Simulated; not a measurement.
# AlAs wire along [111], 24 atoms a period, H-terminated: bands under strain, part 2 of 3

Wanted: the relaxed geometry and the bands of the AlAs wire along [111], 24 atoms a period, H-terminated.

DFT PBE, plane waves, PAW; relaxation of a wire's period (the session's first sound run).

So far. Step 2 (Relaxation of atoms and period): The cell's length comes to 9.933 Å with spin left out.

## 3. Bands of the perfect wire

This step: DFT PBE, plane waves, PAW; bands of a perfect wire.

At the relaxed period the bands are computed along the axis; those that cross an energy going forward count the channels that a perfect wire would open there.

Input file input.yaml:

```yaml
crystal:
  lattice:
    - [15.441, 0.0, 0.0]
    - [0.0, 16.759, 0.0]
    - [0.0, 0.0, 9.9326302101]
  atoms:
    - { symbol: Al, position: [0.295922672, 0.499905897, 0.997750335] }
    - { symbol: Al, position: [0.434906596, 0.717692451, 0.989174337] }
    - { symbol: As, position: [0.309488962, 0.505428551, 0.249757307] }
    - { symbol: As, position: [0.435186528, 0.301872115, 0.245132715] }
    - { symbol: As, position: [0.431917309, 0.705227116, 0.243023012] }
    - { symbol: As, position: [0.569177286, 0.504018343, 0.259725856] }
    - { symbol: H, position: [0.207297223, 0.690334532, 0.287513926] }
    - { symbol: H, position: [0.651997781, 0.694424712, 0.282594205] }
    - { symbol: H, position: [0.687433842, 0.335829055, 0.277802391] }
    - { symbol: H, position: [0.786035219, 0.474873094, 0.268908299] }
    - { symbol: H, position: [0.231689794, 0.462391993, 0.30940155] }
    - { symbol: H, position: [0.361523315, 0.255870154, 0.310074968] }
    - { symbol: H, position: [0.430875521, 0.790209928, 0.297239053] }
    - { symbol: H, position: [0.509417599, 0.254422114, 0.304933934] }
    - { symbol: Al, position: [0.294982113, 0.646548434, 0.326714608] }
    - { symbol: Al, position: [0.438909314, 0.438897011, 0.347450229] }
    - { symbol: Al, position: [0.568687029, 0.646328713, 0.331075859] }
    - { symbol: Al, position: [0.703729084, 0.426461648, 0.322580172] }
    - { symbol: As, position: [0.312770035, 0.634378166, 0.578378373] }
    - { symbol: As, position: [0.43576202, 0.4262516, 0.59306104] }
    - { symbol: As, position: [0.566886868, 0.632730663, 0.583106271] }
    - { symbol: As, position: [0.693571393, 0.435205195, 0.576419773] }
    - { symbol: H, position: [0.218515973, 0.415403867, 0.61115354] }
    - { symbol: H, position: [0.300475027, 0.267453876, 0.602514867] }
    - { symbol: H, position: [0.573407905, 0.264990422, 0.615856635] }
    - { symbol: H, position: [0.79179321, 0.621919867, 0.620919577] }
    - { symbol: H, position: [0.230967132, 0.598996012, 0.638092285] }
    - { symbol: H, position: [0.306498135, 0.716155301, 0.643333293] }
    - { symbol: H, position: [0.565337432, 0.716319325, 0.642769492] }
    - { symbol: H, position: [0.773960966, 0.39354596, 0.630684738] }
    - { symbol: Al, position: [0.29579223, 0.357366773, 0.655988245] }
    - { symbol: Al, position: [0.439588859, 0.562771632, 0.680770603] }
    - { symbol: Al, position: [0.569785854, 0.355521071, 0.664359195] }
    - { symbol: Al, position: [0.706790625, 0.573834058, 0.660103353] }
    - { symbol: As, position: [0.309031469, 0.361264982, 0.909841076] }
    - { symbol: As, position: [0.429370459, 0.571498695, 0.926397015] }
    - { symbol: As, position: [0.557997334, 0.363684271, 0.916399445] }
    - { symbol: As, position: [0.686485902, 0.565691945, 0.911748666] }
    - { symbol: H, position: [0.208964809, 0.542098718, 0.949040498] }
    - { symbol: H, position: [0.34811013, 0.758931096, 0.935613593] }
    - { symbol: H, position: [0.435507911, 0.189573973, 0.95454348] }
    - { symbol: H, position: [0.52821889, 0.749910299, 0.944161049] }
    - { symbol: H, position: [0.229726667, 0.317875345, 0.964113657] }
    - { symbol: H, position: [0.63738544, 0.323136144, 0.975952027] }
    - { symbol: H, position: [0.694031419, 0.648663414, 0.971445421] }
    - { symbol: H, position: [0.766529557, 0.529880492, 0.976701152] }
    - { symbol: Al, position: [0.432752955, 0.281480746, 0.993520543] }
    - { symbol: Al, position: [0.555799122, 0.500238084, 0.014097601] }
kpoints:
  mp_grid: { grid: [1, 1, 9] }
  band_path: { path: ["Γ", Z], npoints: 90 }
scf:
  occupations: { method: fermi_dirac, width: 0.05 }
hamiltonian:
  xc: pbe
output:
  dos: { e_range: [-5, 4] }
  write_potential: true
  write_density: true
  volumetric_format: npy
```

Launch:

```console
$ dft run input.yaml --threads 4 --pin off --max-ram 16384MiB --backend cpu --events-out ev --progress --plain --runs-dir out
```

Numbers of over 12 decimals in the logs are rounded to 6 here.

What it wrote:

```text
[...]
Crystal: 48 atoms, lattice volume = 2570.324 Å³
Basis set: ecut = 420 eV, 50223 PW (Γ)
Bands: 168, of which v1, the nominal top of the filled ones, is band 120 counted from 1 (119 counted from 0)
Symmetry: 1 space group operations
[...]
k-points: 5 of 9 (time reversal used)
[...]
SCF iter   1: F=—  HF=-65107.324304 eV  |F-HF|=—  |Δ(HF+E_count)|=         —  Δρ=1.66e-3  dr2=1.89e-1  ethr=1.77e-3  ⟨swp⟩=7.0  Hψ=3846  notcnv=0  defer=40
[...]
SCF iter   8: F=-65107.311254 eV  HF=-65107.311254 eV  |F-HF|=1.18e-9  |Δ(HF+E_count)|=   3.23e-7  Δρ=6.50e-7  dr2=2.95e-8  ethr=4.17e-11  ⟨swp⟩=16.4  Hψ=4196  notcnv=0
SCF 1 converged in 8 iterations: F = -65107.311254 eV  dr2 = 2.95e-8
[...]
NSCF: frozen V_eff on 91 k-points
WARN: pass on a band path, mesh or list of k-points: the 91 k-points are solved 32 at a time at the most, because the 14.40 GiB of host memory that the pass is priced against does not hold them all with the solver's workspace as planned. The pass can take longer, above all where fewer k-points are solved at a time than the run has threads. As a rule a larger memory budget leaves room for more at once. The budget is what a run with no `--max-ram-frac` typed is planned for, 0.8 of the host's memory or its container's limit. More memory there lifts it, and so does a share over 0.88 that is typed (of such a share the budget is ten elevenths): [rest of the remark cut]
WARN: The output density's exchange-correlation potential varies sharply where the density is thin. Do not read a vacuum level from v_tot or v_xc, or from such a field of the output density. On a cell that repeats whose density bears no net charge and no dipole along the vacuum's axis use v_es (v_loc + v_h of the components); under efield.dipole_correction with no amplitude use v_es + v_field, which holds any externa [...]
SCF converged after 8 iterations
Free energy (F): -65107.311254 eV
[...]
Internal energy: -65107.311254 eV  (E = F + TS)
E sigma→0 (E₀):  -65107.311254 eV
Fermi energy:    -1.624555 eV
[...]
--- Band table (eV; the first three rows and the last of 5) ---
  k-point 0: bands = [... 116 lower, -3.8147, -3.5833, -3.5814, -3.2317, 0.0505, 0.0815, 0.0837, 0.4671, ... 44 higher]
  k-point 1: bands = [... 116 lower, -3.8125, -3.5996, -3.5669, -3.2773, 0.0627, 0.0845, 0.1225, 0.4164, ... 44 higher]
  k-point 2: bands = [... 116 lower, -3.8128, -3.6124, -3.5650, -3.4063, 0.0921, 0.1494, 0.1614, 0.3219, ... 44 higher]
  k-point 4: bands = [... 116 lower, -3.8240, -3.6609, -3.6263, -3.6216, 0.1787, 0.1959, 0.2615, 0.2882, ... 44 higher]
```

The job ended after 24 min (4 threads of Arm Neoverse V1, shared host; peak memory 12 GiB; 1.6 h of CPU time).

The column dr2 measures how far the density is from self-consistency, as an energy; F and HF (Harris–Foulkes) agree once it is small.

Numbers from this step:

```
band gap : 3.282 eV
```

The electronic bands at the labelled points (eV, zero at the Fermi level; v1 is the highest filled band, c1 the lowest empty one):

```csv
point,v4,v3,v2,v1,c1,c2,c3,c4
Γ,-2.19,-1.96,-1.96,-1.61,1.68,1.71,1.71,2.09
halfway,-2.19,-1.99,-1.94,-1.82,1.73,1.78,1.80,1.93
Z,-2.20,-2.02,-2.02,-2.00,1.81,1.81,1.92,1.94
```

The gap is 3.28 eV, with spin left out.

On this path the gap is direct, 3.28 eV, with the valence top at Γ and the conduction bottom at Γ.

## 4. Strain along the wire, period over the relaxed period 0.96, k-mesh 1×1×7

This step: DFT PBE, plane waves, PAW; relaxation at a fixed period.

The period is set to 0.96 times the relaxed one and the atoms relax within it: strain changes bond lengths and angles, which shifts the bands against each other. Against the first PBE run of this kind, the mesh along the wire has 7 points against 9.

The cell differs from the one that the last finished run ended in (c 9.933 → 9.535 Å).

Edit input.yaml of step 3 so:

```diff
@@ -4,3 +4,3 @@
     - [0.0, 16.759, 0.0]
-    - [0.0, 0.0, 9.9326302101]
+    - [0.0, 0.0, 9.5353250017]
   atoms:
@@ -55,3 +55,3 @@
 kpoints:
-  mp_grid: { grid: [1, 1, 9] }
+  mp_grid: { grid: [1, 1, 7] }
   band_path: { path: ["Γ", Z], npoints: 90 }
@@ -61,6 +61,6 @@
   xc: pbe
+relax:
+  max_steps: 40
+  f_tol: 0.02
 output:
-  dos: { e_range: [-5, 4] }
-  write_potential: true
-  write_density: true
-  volumetric_format: npy
+  stress: true
```

What it wrote:

```text
Warning: output.stress: scf.convergence.dr2_threshold = 1e-7 eV (the SCF's general default) is looser than the 4.8e-9 eV advised for a printed stress (1e-10 eV for each atom of the cell: 48). What an SCF threshold leaves in a stress goes as its square root, and in the free energy as the threshold itself, and one threshold admits the most on a small cell: [figures from the program's tests cut] Every solve of this run  [...]
[...]
Crystal: 48 atoms, lattice volume = 2467.511 Å³
Basis set: ecut = 420 eV, 48201 PW (Γ), exchange–correlation on 216×240×128 points (8 copies of the dense FFT grid, shifted against one another)
Bands: 168, of which v1, the nominal top of the filled ones, is band 120 counted from 1 (119 counted from 0)
Symmetry: 1 space group operations
[...]
k-points: 4 of 7 (time reversal used)
[...]
SCF iter   1: F=—  HF=-65106.829034 eV  |F-HF|=—  |Δ(HF+E_count)|=         —  Δρ=1.71e-3  dr2=2.09e-1  ethr=1.77e-3  ⟨swp⟩=7.0  Hψ=3084  notcnv=0  defer=34
[...]
SCF iter   6: F=-65106.812862 eV  HF=-65106.812860 eV  |F-HF|=2.17e-6  |Δ(HF+E_count)|=   3.78e-5  Δρ=6.53e-6  dr2=1.16e-6  ethr=4.17e-9  ⟨swp⟩=4.0  Hψ=1888  notcnv=0
SCF 1 converged in 6 iterations: F = -65106.812862 eV  dr2 = 1.16e-6
[...]
relax step   1: F+E_penalty+E_count = -65106.81286240 eV  Δ(F+E_penalty+E_count) = +0.000e0 eV  max|allowed force component| = 5.916e-1 eV/Å  Δτ_max = 0.0000 Å  (6 SCF iters, dr2 threshold 1.00e-5 eV, accepted)
[...]
SCF iter   6: F=-65107.116748 eV  HF=-65107.116748 eV  |F-HF|=6.17e-9  |Δ(HF+E_count)|=   1.13e-5  Δρ=1.10e-5  dr2=4.91e-6  ethr=9.12e-9  ⟨swp⟩=4.0  Hψ=1882  notcnv=0
SCF 2 converged in 6 iterations: F = -65107.116748 eV  dr2 = 4.91e-6
relax step   2: F+E_penalty+E_count = -65107.11674845 eV  Δ(F+E_penalty+E_count) = -3.039e-1 eV  max|allowed force component| = 1.625e-1 eV/Å  Δτ_max = 0.1229 Å  (6 SCF iters, dr2 threshold 2.19e-5 eV, accepted)
SCF iter   1: F=—  HF=-65107.159472 eV  |F-HF|=—  |Δ(HF+E_count)|=         —  Δρ=2.36e-3  dr2=9.22e-2  ethr=5.40e-4  ⟨swp⟩=3.0  Hψ=1116  notcnv=0  defer=158
[...]
SCF iter   6: F=-65107.143517 eV  HF=-65107.143517 eV  |F-HF|=1.35e-7  |Δ(HF+E_count)|=   2.76e-7  Δρ=4.27e-6  dr2=8.59e-7  ethr=6.87e-10  ⟨swp⟩=3.0  Hψ=2114  notcnv=0
SCF 3 converged in 6 iterations: F = -65107.143517 eV  dr2 = 8.59e-7
[...]
relax step   3: F+E_penalty+E_count = -65107.14351675 eV  Δ(F+E_penalty+E_count) = -2.677e-2 eV  max|allowed force component| = 4.575e-2 eV/Å  Δτ_max = 0.0709 Å  (6 SCF iters, dr2 threshold 1.65e-6 eV, accepted)
SCF iter   1: F=—  HF=-65107.148742 eV  |F-HF|=—  |Δ(HF+E_count)|=         —  Δρ=6.67e-4  dr2=7.89e-3  ethr=2.97e-5  ⟨swp⟩=3.0  Hψ=1115  notcnv=0  defer=158
[...]
SCF iter   6: F=-65107.147593 eV  HF=-65107.147593 eV  |F-HF|=8.75e-9  |Δ(HF+E_count)|=   2.56e-7  Δρ=1.42e-6  dr2=8.08e-8  ethr=4.17e-11  ⟨swp⟩=3.0  Hψ=2114  notcnv=0
SCF 4 converged in 6 iterations: F = -65107.147593 eV  dr2 = 8.08e-8
relax step   4: F+E_penalty+E_count = -65107.14759267 eV  Δ(F+E_penalty+E_count) = -4.076e-3 eV  max|allowed force component| = 1.949e-2 eV/Å  Δτ_max = 0.0182 Å  (6 SCF iters, accepted)
[...]
the band table was solved once a step of the walk had ended and its energy, with any forces and stress, was formed, with the checks that follow a solve (3993 applications of the Hamiltonian). They found nothing against the state; the energy, forces and stress were not computed again (output.eigenvalues in the input reference)
[...]
SCF converged after 6 iterations
Free energy (F): -65107.147593 eV
[...]
Internal energy: -65107.147593 eV  (E = F + TS)
E sigma→0 (E₀):  -65107.147593 eV
Fermi energy:    -1.418162 eV
[...]
--- Forces (eV/Å), atoms counted from 1 ---
  atom   1  Al    -0.00980310     0.00135005     0.00799489
  atom   2  Al    -0.00091001     0.00410292    -0.00488203
  atom   3  As    -0.00945733    -0.00186856     0.00026482
  atom   4  As    -0.00364874    -0.00306562     0.01427239
  atom   5  As    -0.01245303     0.01526398     0.00945680
  atom   6  As     0.00240987    -0.00415599    -0.00497663
  atom   7  H      0.00242532    -0.00132875     0.00544935
  atom   8  H     -0.00497313     0.00025579     0.00046901
  atom   9  H     -0.00053543     0.00468051     0.00632961
  atom  10  H     -0.00224756    -0.00711359     0.00027515
  atom  11  H      0.00462688    -0.00206744    -0.00532432
  atom  12  H      0.00163773     0.00790513    -0.00723720
  atom  13  H      0.00687327    -0.00713993    -0.00810157
  atom  14  H     -0.00053768     0.00323807    -0.00855541
  atom  15  Al    -0.00643972    -0.00145414    -0.00256121
  atom  16  Al    -0.00547541     0.00225038    -0.00293571
  atom  17  Al     0.00613627     0.00785824     0.00804139
  atom  18  Al     0.00388138    -0.00123383    -0.00493068
  atom  19  As    -0.00065593     0.00459784     0.01408929
  atom  20  As    -0.00476592    -0.00003835    -0.00495693
  atom  21  As     0.00315919     0.00904871     0.00030270
  atom  22  As     0.01948957     0.00324221     0.00938304
  atom  23  H      0.00420842    -0.00209119     0.00615057
  atom  24  H     -0.00491662     0.00531793     0.00036663
  atom  25  H      0.00267605     0.00414122     0.00049196
  atom  26  H     -0.00242907    -0.00145575     0.00546591
  atom  27  H      0.00305515    -0.00106903    -0.00843185
  atom  28  H      0.00567307    -0.00539231    -0.00707950
  atom  29  H     -0.00407311    -0.00291951    -0.00528860
  atom  30  H     -0.00968577    -0.00242656    -0.00810615
  atom  31  Al    -0.00270849    -0.00279390    -0.00480870
  atom  32  Al     0.00472938     0.00382360    -0.00291772
  atom  33  Al     0.00374606    -0.00921713     0.00799367
  atom  34  Al     0.00211893     0.00643742    -0.00246621
  atom  35  As    -0.00702306    -0.01846453     0.00937796
  atom  36  As     0.00213134     0.00402418    -0.00498844
  atom  37  As     0.00617680    -0.00740028     0.00031766
  atom  38  As     0.00441000    -0.00169964     0.01417814
  atom  39  H      0.00224535    -0.00438035     0.00050170
  atom  40  H      0.00713908     0.00161958     0.00031856
  atom  41  H     -0.00010466     0.00270708     0.00545412
  atom  42  H     -0.00386486    -0.00268248     0.00622259
  atom  43  H      0.00270218     0.00962026    -0.00813276
  atom  44  H     -0.00046928     0.00503279    -0.00530101
  atom  45  H     -0.00250274    -0.00203258    -0.00853364
  atom  46  H     -0.00761502    -0.00238072    -0.00714684
  atom  47  Al     0.00465774    -0.00468383    -0.00259728
  atom  48  Al     0.00098208    -0.00594251    -0.00293769
  max |Σ_I F_I| component: 3.01e-5 eV/Å
--- Stress (GPa, compression-positive) ---
       -0.001391      -0.000082      -0.000028
       -0.000080       0.001189      -0.000310
       -0.000024      -0.000309       0.491338
  P = ⅓ Tr σ = 0.1637 GPa (1.637 kbar)
--- Band table (eV) ---
  k-point 0: bands = [... 116 lower, -3.6792, -3.4788, -3.4769, -2.9863, 0.2076, 0.2531, 0.2562, 0.5800, ... 44 higher]
  k-point 1: bands = [... 116 lower, -3.6556, -3.5190, -3.4362, -3.0479, 0.2266, 0.2609, 0.3017, 0.5723, ... 44 higher]
  k-point 2: bands = [... 116 lower, -3.6573, -3.5406, -3.4263, -3.2270, 0.2724, 0.3432, 0.3642, 0.5137, ... 44 higher]
  k-point 3: bands = [... 116 lower, -3.6582, -3.5400, -3.4577, -3.4514, 0.3837, 0.3912, 0.4279, 0.4596, ... 44 higher]
--- Relaxed structure (4 steps of the walk, 4 accepted, 0 SCFs on fresh bases) ---
  F+E_penalty+E_count = -65107.14759267 eV   max|allowed force component| = 1.949e-2 eV/Å
  atoms:
    - { symbol: Al, position: [0.293831, 0.498904, 0.993226] }
    - { symbol: Al, position: [0.434685, 0.720555, 0.982058] }
    - { symbol: As, position: [0.307352, 0.506225, 0.252841] }
    - { symbol: As, position: [0.434611, 0.299539, 0.250420] }
    - { symbol: As, position: [0.430368, 0.708274, 0.244101] }
    - { symbol: As, position: [0.570747, 0.504314, 0.265861] }
    - { symbol: H, position: [0.205215, 0.691446, 0.277210] }
    - { symbol: H, position: [0.650715, 0.696072, 0.268489] }
    - { symbol: H, position: [0.687948, 0.335239, 0.266778] }
    - { symbol: H, position: [0.787290, 0.473818, 0.254285] }
    - { symbol: H, position: [0.231415, 0.463825, 0.322000] }
    - { symbol: H, position: [0.361056, 0.256473, 0.324002] }
    - { symbol: H, position: [0.430014, 0.791724, 0.307398] }
    - { symbol: H, position: [0.508997, 0.254709, 0.317940] }
    - { symbol: Al, position: [0.292366, 0.648687, 0.324056] }
    - { symbol: Al, position: [0.438576, 0.438943, 0.346604] }
    - { symbol: Al, position: [0.568799, 0.648498, 0.326553] }
    - { symbol: Al, position: [0.706514, 0.425187, 0.315466] }
    - { symbol: As, position: [0.310885, 0.636002, 0.583637] }
    - { symbol: As, position: [0.435259, 0.424863, 0.599185] }
    - { symbol: As, position: [0.568713, 0.634032, 0.586177] }
    - { symbol: As, position: [0.697214, 0.434932, 0.577492] }
    - { symbol: H, position: [0.217683, 0.415208, 0.600033] }
    - { symbol: H, position: [0.298917, 0.266938, 0.587967] }
    - { symbol: H, position: [0.575586, 0.265214, 0.601752] }
    - { symbol: H, position: [0.793881, 0.623044, 0.610631] }
    - { symbol: H, position: [0.231455, 0.599160, 0.651009] }
    - { symbol: H, position: [0.307289, 0.716221, 0.657230] }
    - { symbol: H, position: [0.566822, 0.715832, 0.655292] }
    - { symbol: H, position: [0.775814, 0.393474, 0.640821] }
    - { symbol: Al, position: [0.293218, 0.355754, 0.648872] }
    - { symbol: Al, position: [0.439815, 0.563026, 0.679954] }
    - { symbol: Al, position: [0.571777, 0.354371, 0.659836] }
    - { symbol: Al, position: [0.710120, 0.574858, 0.657460] }
    - { symbol: As, position: [0.306949, 0.358505, 0.910919] }
    - { symbol: As, position: [0.428306, 0.572614, 0.932547] }
    - { symbol: As, position: [0.558309, 0.361589, 0.919479] }
    - { symbol: As, position: [0.688961, 0.566403, 0.917030] }
    - { symbol: H, position: [0.208064, 0.540250, 0.934958] }
    - { symbol: H, position: [0.348428, 0.760455, 0.921043] }
    - { symbol: H, position: [0.435515, 0.187347, 0.944292] }
    - { symbol: H, position: [0.528470, 0.750650, 0.933109] }
    - { symbol: H, position: [0.228739, 0.316427, 0.974260] }
    - { symbol: H, position: [0.636185, 0.322202, 0.988482] }
    - { symbol: H, position: [0.693954, 0.648204, 0.984399] }
    - { symbol: H, position: [0.766195, 0.529229, 0.990635] }
    - { symbol: Al, position: [0.432050, 0.278322, 0.990885] }
    - { symbol: Al, position: [0.555921, 0.499951, 0.013267] }
```

The job ended after 24 min (4 threads; peak memory 12 GiB).

Relaxation path:

| step | energy less that of the first step (eV) | largest force component (eV/Å) |
| --- | --- | --- |
| 1 | 0.0000 | 0.5916 |
| 2 | -0.3039 | 0.1625 |
| 3 | -0.3307 | 0.0457 |
| 4 | -0.3347 | 0.0195 |

The atoms that moved most (Å):

```
atom      dx      dy      dz  length
 H10   0.019  -0.018  -0.139   0.142
 H40   0.005   0.026  -0.139   0.141
 H24  -0.024  -0.009  -0.139   0.141
  H8  -0.020   0.028  -0.134   0.139
 H25   0.034   0.004  -0.134   0.139
 H39  -0.014  -0.031  -0.134   0.139
 H46  -0.005  -0.011   0.133   0.133
 H12  -0.007   0.010   0.133   0.133
```

This step gave:

```
band gap : 3.194 eV
```

Electronic bands along the path, in eV, zero at the Fermi level; v1 is the highest filled band, c1 the lowest empty one:

```csv
point,v4,v3,v2,v1,c1,c2,c3,c4
Γ,-2.26,-2.06,-2.06,-1.57,1.63,1.67,1.67,2.00
halfway,-2.23,-2.12,-2.01,-1.75,1.67,1.75,1.76,1.96
Z,-2.28,-2.12,-2.06,-2.06,1.83,1.83,1.84,1.92
```

The gap is 3.19 eV, against 3.28 eV under PBE at the relaxed period.

(Part 2 of 3 ends here.)

[Logs are printed without paths, hosts, clocks, repeated set-up lines and the standing remarks that a program may print on its own settings, such as how far it seeks lower states.]

[Hosts, paths, dates, database ids (printed as entryN), source tags and the programs' standing remarks are cut or masked in the printed files.]
